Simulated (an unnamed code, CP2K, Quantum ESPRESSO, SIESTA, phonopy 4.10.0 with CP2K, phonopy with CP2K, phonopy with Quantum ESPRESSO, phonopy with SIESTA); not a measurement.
# CaHfTe3 (Pm-3m): modes at Γ in several programs, part 2 of 2

Is this structure of CaHfTe3 (Pm-3m) stable at the zone centre, and do the programs agree?

Quantum ESPRESSO 7.5; DFT PBE, scalar-relativistic, plane waves, SSSP efficiency pseudopotentials (first level; the others are named where they enter).

So far. Step 5 (Force constants by phonopy, Quantum ESPRESSO PBE (own …): The lowest optical mode at Γ is imaginary, 109i cm⁻¹. Step 6 (Displaced cells, CP2K GFN1-xTB): The largest force components lie between 0.18 and 0.38 eV/Å.

The structure was built from a prototype and need not be the compound's stable phase.

## (7) From forces to phonons, CP2K GFN1-xTB

Level of this step: GFN1-xTB tight binding, periodic (phonopy 4.10.0 with CP2K).

phonons.py

```python
import numpy as np
import phonopy

ph = phonopy.load('phonopy_disp.yaml', produce_fc=False, is_nac=False)
f = np.load('forces.npy')
ph.forces = f - f.mean(axis=1, keepdims=True)
ph.produce_force_constants()
ph.symmetrize_force_constants()
ph.run_qpoints([[0, 0, 0]])
print('THz', np.round(ph.qpoints.frequencies[0], 3))
ph.set_irreps([0, 0, 0], degeneracy_tolerance=0.05)
ph.show_irreps()
```

Command:

```bash
$ python phonons.py
```

The program printed:

```text
THz [-6.467 -6.467 -6.467 -2.184 -2.184 -2.184 -0.    -0.     0.     1.894
  1.894  1.894  6.802  6.802  6.802]

-------------------------------
  Irreducible representations
-------------------------------
q-point: [0. 0. 0.]
Point group: m-3m
Point group at q-point: m-3m

Original rotation matrices:

     1         2         3         4         5         6
 --------  --------  --------  --------  --------  --------
  1  0  0  -1  0  0   0 -1  0   0  1  0  -1  0  0   1  0  0
  0  1  0   0 -1  0   1  0  0  -1  0  0   0 -1  0   0  1  0
  0  0  1   0  0 -1   0  0  1   0  0 -1   0  0  1   0  0 -1

     7         8         9        10        11        12
 --------  --------  --------  --------  --------  --------
  0  1  0   0 -1  0   1  0  0  -1  0  0   0 -1  0   0  1  0
 -1  0  0   1  0  0   0 -1  0   0  1  0  -1  0  0   1  0  0
  0  0  1   0  0 -1   0  0 -1   0  0  1   0  0 -1   0  0  1

    13        14        15        16        17        18
 --------  --------  --------  --------  --------  --------
 -1  0  0   1  0  0   0  1  0   0 -1  0   0  0  1   0  0 -1
  0  1  0   0 -1  0   1  0  0  -1  0  0   1  0  0  -1  0  0
  0  0 -1   0  0  1   0  0 -1   0  0  1   0  1  0   0 -1  0

    19        20        21        22        23        24
 --------  --------  --------  --------  --------  --------
  0  0  1   0  0 -1   0  0  1   0  0 -1   0  0  1   0  0 -1
  0 -1  0   0  1  0  -1  0  0   1  0  0   0  1  0   0 -1  0
  1  0  0  -1  0  0   0 -1  0   0  1  0  -1  0  0   1  0  0

    25        26        27        28        29        30
 --------  --------  --------  --------  --------  --------
  0  0 -1   0  0  1   0  0 -1   0  0  1   0  0 -1   0  0  1
  1  0  0  -1  0  0   0 -1  0   0  1  0  -1  0  0   1  0  0
  0 -1  0   0  1  0  -1  0  0   1  0  0   0  1  0   0 -1  0

    31        32        33        34        35        36
 --------  --------  --------  --------  --------  --------
  0  0 -1   0  0  1   0  1  0   0 -1  0   1  0  0  -1  0  0
[...]
37        38        39        40        41        42
 --------  --------  --------  --------  --------  --------
[...]
43        44        45        46        47        48
 --------  --------  --------  --------  --------  --------
[...]
Transformation matrix:

 1.000  0.000  0.000
 0.000  1.000  0.000
 0.000  0.000  1.000

Rotation matrices after transformation matrix:

     E         i        C4        S4       C4^2       sgh
 --------  --------  --------  --------  --------  --------
[...]
C4        S4       C4^2       sgh       C2        sgd
 --------  --------  --------  --------  --------  --------
[...]
C4^2       sgh       C2        sgd       C3        S6
 --------  --------  --------  --------  --------  --------
[...]
C2        sgd       C3        S6        C4        S4
 --------  --------  --------  --------  --------  --------
[...]
C3        S6        C2        sgd       C3        S6
 --------  --------  --------  --------  --------  --------
[...]
C4        S4        C3        S6        C4        S4
 --------  --------  --------  --------  --------  --------
[...]
0  1  0   0 -1  0   0  0  1   0  0 -1   0  0  1   0  0 -1
  1  0  0  -1  0  0   1  0  0  -1  0  0   0 -1  0   0  1  0

    C3        S6        C2        sgd       C3        S6
 --------  --------  --------  --------  --------  --------
  0 -1  0   0  1  0  -1  0  0   1  0  0   0 -1  0   0  1  0
  0  0  1   0  0 -1   0  0  1   0  0 -1   0  0 -1   0  0  1
 -1  0  0   1  0  0   0  1  0   0 -1  0   1  0  0  -1  0  0

    C2        sgd       C3        S6        C4        S4
 --------  --------  --------  --------  --------  --------
 -1  0  0   1  0  0   0  1  0   0 -1  0   1  0  0  -1  0  0
  0  0 -1   0  0  1   0  0 -1   0  0  1   0  0 -1   0  0  1
  0 -1  0   0  1  0  -1  0  0   1  0  0   0  1  0   0 -1  0

Character table:

  1 (  -6.467): T1u
    ( 3,   0.0) ( 3, 180.0) ( 1,   0.0) ( 1, 180.0) ( 1, 180.0) ( 1,   0.0)
    ( 1,   0.0) ( 1, 180.0) ( 1, 180.0) ( 1,   0.0) ( 1, 180.0) ( 1,   0.0)
    ( 1, 180.0) ( 1,   0.0) ( 1, 180.0) ( 1,   0.0) ( 0,   0.0) ( 0,   0.0)
    ( 1, 180.0) ( 1,   0.0) ( 0,   0.0) ( 0,   0.0) ( 1,   0.0) ( 1, 180.0)
    ( 0,   0.0) ( 0,   0.0) ( 1, 180.0) ( 1,   0.0) ( 0,   0.0) ( 0,   0.0)
    ( 1,   0.0) ( 1, 180.0) ( 0,   0.0) ( 0,   0.0) ( 1,   0.0) ( 1, 180.0)
    ( 0,   0.0) ( 0,   0.0) ( 1, 180.0) ( 1,   0.0) ( 0,   0.0) ( 0,   0.0)
    ( 1, 180.0) ( 1,   0.0) ( 0,   0.0) ( 0,   0.0) ( 1,   0.0) ( 1, 180.0)

  4 (  -2.184): T2u
    ( 3,   0.0) ( 3, 180.0) ( 1, 180.0) ( 1,   0.0) ( 1, 180.0) ( 1,   0.0)
    ( 1, 180.0) ( 1,   0.0) ( 1, 180.0) ( 1,   0.0) ( 1,   0.0) ( 1, 180.0)
    ( 1, 180.0) ( 1,   0.0) ( 1,   0.0) ( 1, 180.0) ( 0,   0.0) ( 0,   0.0)
    ( 1,   0.0) ( 1, 180.0) ( 0,   0.0) ( 0,   0.0) ( 1, 180.0) ( 1,   0.0)
    ( 0,   0.0) ( 0,   0.0) ( 1,   0.0) ( 1, 180.0) ( 0,   0.0) ( 0,   0.0)
    ( 1, 180.0) ( 1,   0.0) ( 0,   0.0) ( 0,   0.0) ( 1, 180.0) ( 1,   0.0)
    ( 0,   0.0) ( 0,   0.0) ( 1,   0.0) ( 1, 180.0) ( 0,   0.0) ( 0,   0.0)
    ( 1,   0.0) ( 1, 180.0) ( 0,   0.0) ( 0,   0.0) ( 1, 180.0) ( 1,   0.0)

  7 (  -0.000): T1u
[...]
10 (   1.894): T1u
[...]
13 (   6.802): T1u
    ( 3,   0.0) ( 3, 180.0) ( 1,   0.0) ( 1, 180.0) ( 1, 180.0) ( 1,   0.0)
    ( 1,   0.0) ( 1, 180.0) ( 1, 180.0) ( 1,   0.0) ( 1, 180.0) ( 1,   0.0)
    ( 1, 180.0) ( 1,   0.0) ( 1, 180.0) ( 1,   0.0) ( 0,   0.0) ( 0,   0.0)
    ( 1, 180.0) ( 1,   0.0) ( 0,   0.0) ( 0,   0.0) ( 1,   0.0) ( 1, 180.0)
    ( 0,   0.0) ( 0,   0.0) ( 1, 180.0) ( 1,   0.0) ( 0,   0.0) ( 0,   0.0)
    ( 1,   0.0) ( 1, 180.0) ( 0,   0.0) ( 0,   0.0) ( 1,   0.0) ( 1, 180.0)
    ( 0,   0.0) ( 0,   0.0) ( 1, 180.0) ( 1,   0.0) ( 0,   0.0) ( 0,   0.0)
    ( 1, 180.0) ( 1,   0.0) ( 0,   0.0) ( 0,   0.0) ( 1,   0.0) ( 1, 180.0)
```

Worked out from the results:

```yaml
highest_optical_zone_centre_mode_no_lo_to_term: 226.9 cm⁻¹
lowest_optical_zone_centre_mode: -215.7 cm⁻¹
```

No LO-TO term; unit eigenvectors of the mass-weighted matrix. Modes at Γ, with each element's share of the kinetic energy (negative means imaginary):

| mode | frequency (cm⁻¹) | symmetry | Ca % | Hf % | Te % |
| --- | --- | --- | --- | --- | --- |
| 1 | -215.7 | T1u | 87 | 0 | 13 |
| 2 | -215.7 | T1u | 87 | 0 | 13 |
| 3 | -215.7 | T1u | 87 | 0 | 13 |
| 4 | -72.8 | T2u | 0 | 0 | 100 |
| 5 | -72.8 | T2u | 0 | 0 | 100 |
| 6 | -72.8 | T2u | 0 | 0 | 100 |
| 7 | 0.0 | T1u | 7 | 30 | 64 |
| 8 | 0.0 | T1u | 7 | 30 | 64 |
| 9 | 0.0 | T1u | 7 | 30 | 64 |
| 10 | 63.2 | T1u | 6 | 38 | 56 |
| 11 | 63.2 | T1u | 6 | 38 | 56 |
| 12 | 63.2 | T1u | 6 | 38 | 56 |
| 13 | 226.9 | T1u | 0 | 32 | 68 |
| 14 | 226.9 | T1u | 0 | 32 | 68 |
| 15 | 226.9 | T1u | 0 | 32 | 68 |

Displacements in mode 1 (-215.7 cm⁻¹), the largest set to 1:
```
Ca1  0.00 -0.53  1.00
Hf2  0.00  0.00  0.01
Te3  0.00  0.08 -0.02
Te4  0.00  0.01 -0.15
Te5  0.00  0.08 -0.15
```

Displacements in mode 10 (63.2 cm⁻¹), the largest set to 1:
```
Ca1 -0.06 -0.84  0.83
Hf2  0.07  1.00 -0.99
Te3 -0.07 -0.90 -0.66
Te4 -0.07  0.66  0.89
Te5  0.05 -0.90  0.89
```

The highest optical mode goes from 182 cm⁻¹ in the first level to 227 cm⁻¹ in the same cell, which was relaxed with PBE and not with GFN1-xTB.

## (8) Side by side: Quantum ESPRESSO PBE SSSP efficiency 45 (own cell) and CP2K GFN1-xTB

Both runs label their modes, so like is set beside like.

Numbers from this step:

```
root-mean-square difference : 70.67 cm⁻¹
largest difference          : 106.6 cm⁻¹
```

Optical modes, paired by symmetry label. Frequencies side by side, by row:

| q (reciprocal lattice) | mode | Quantum ESPRESSO PBE SSSP efficiency 45 (own cell) (cm⁻¹) | CP2K GFN1-xTB (cm⁻¹) |
| --- | --- | --- | --- |
| 0 0 0 | 1 | -109.2 | -215.7 |
| 0 0 0 | 2 | -109.2 | -215.7 |
| 0 0 0 | 3 | -109.2 | -215.7 |
| 0 0 0 | 4 | -63.59 | -72.85 |
| 0 0 0 | 5 | -63.59 | -72.85 |
| 0 0 0 | 6 | -63.59 | -72.85 |
| 0 0 0 | 7 | -17.41 | 63.19 |
| 0 0 0 | 8 | -17.41 | 63.19 |
| 0 0 0 | 9 | -17.41 | 63.19 |
| 0 0 0 | 13 | 181.7 | 226.9 |
| 0 0 0 | 14 | 181.7 | 226.9 |
| 0 0 0 | 15 | 181.7 | 226.9 |

The largest difference on the solved modes is 106.6 cm⁻¹, 59 % of the first level's highest frequency, on a mode that goes from 109i to 216i cm⁻¹.

## (9) The ladder

Results are set side by side.

Optical modes at the zone centre, no LO-TO term. Levels:

| level | volume (Å³/atom) | highest (cm⁻¹) | median (cm⁻¹) | lowest optical (cm⁻¹) | imaginary modes |
| --- | --- | --- | --- | --- | --- |
| Quantum ESPRESSO PBE SSSP efficiency 45 (own cell) | 35.09 | 181.7 | -40.5 | -109.2 | 9 |
| CP2K GFN1-xTB | 35.09 | 226.9 | -4.8 | -215.7 | 6 |

The highest mode spans 181.7 to 226.9 cm⁻¹ over the rows.

## (10) Outcome

| Property | Result |
| --- | --- |
| space group after relaxation | Pm-3m |
| highest and lowest optical mode, Quantum ESPRESSO PBE SSSP efficiency 45 (own cell) | 182 and -109 cm⁻¹ |
| highest and lowest optical mode, CP2K GFN1-xTB | 227 and -216 cm⁻¹ |
| highest optical zone-centre mode (no LO-TO term) (first level) | 181.7 cm⁻¹ |

**Reading.** With Quantum ESPRESSO PBE the optical modes of CaHfTe3 at the zone centre run from 109i to 182 cm⁻¹, so the structure is a saddle point at this level. In the first level's cell, CP2K GFN1-xTB misses Quantum ESPRESSO PBE SSSP efficiency 45 by 39 % of its highest frequency (root mean square). Imaginary modes count as negative numbers here; near zero a small change of the force constants moves a frequency far, so these shares overstate differences in soft modes and another measure could rank the levels otherwise. Run on this crystal but set aside and not shown: SIESTA PBE SZP (a faulty published potential; it missed the first level by 15 % in the root mean square). Every level has imaginary modes at the zone centre, so this structure is a saddle point. Fitted and semiempirical models are trusted only near the systems that they were fitted to. Left out of this account: PBE with numerical atomic orbitals (SZP), PseudoDojo NC converted to PSML, since a potential file or the pair correction is known to be faulty here. What is said of the levels holds for those shown. These are harmonic frequencies at zero temperature: anharmonic shifts and linewidths and thermal expansion are left out. Spin-orbit coupling is left out, which can matter for the heavy elements here. In a metal the frequencies hang on the k mesh and the smearing, most of all near Kohn anomalies. The structure is a hypothetical one, built on a prototype. The electrons are smeared by 0.0999611 eV in the forces, which acts like an electron temperature; in a metal or semimetal, modes can move by several per cent with it and with the k mesh.

Wall times in the study that this comes from, which may hold more runs than are used here (CaHfTe3, 5 atoms), all on 4 threads of Arm Neoverse V1, shared host:

| program | run | level | k-mesh | cutoff | basis | supercell | wall time |
| --- | --- | --- | --- | --- | --- | --- | --- |
| unnamed code | SCF | PBE | 4×4×4 | 420 eV | – | – | 2.4 s |

[Host names and launcher messages were left out of these logs when they were recorded.]

[Logs are printed without paths, hosts, clocks, repeated set-up lines and the standing remarks that a program may print on its own settings, such as how far it seeks lower states.]

[Hosts, paths, dates, database ids (printed as entryN), source tags and the programs' standing remarks are cut or masked in the printed files.]
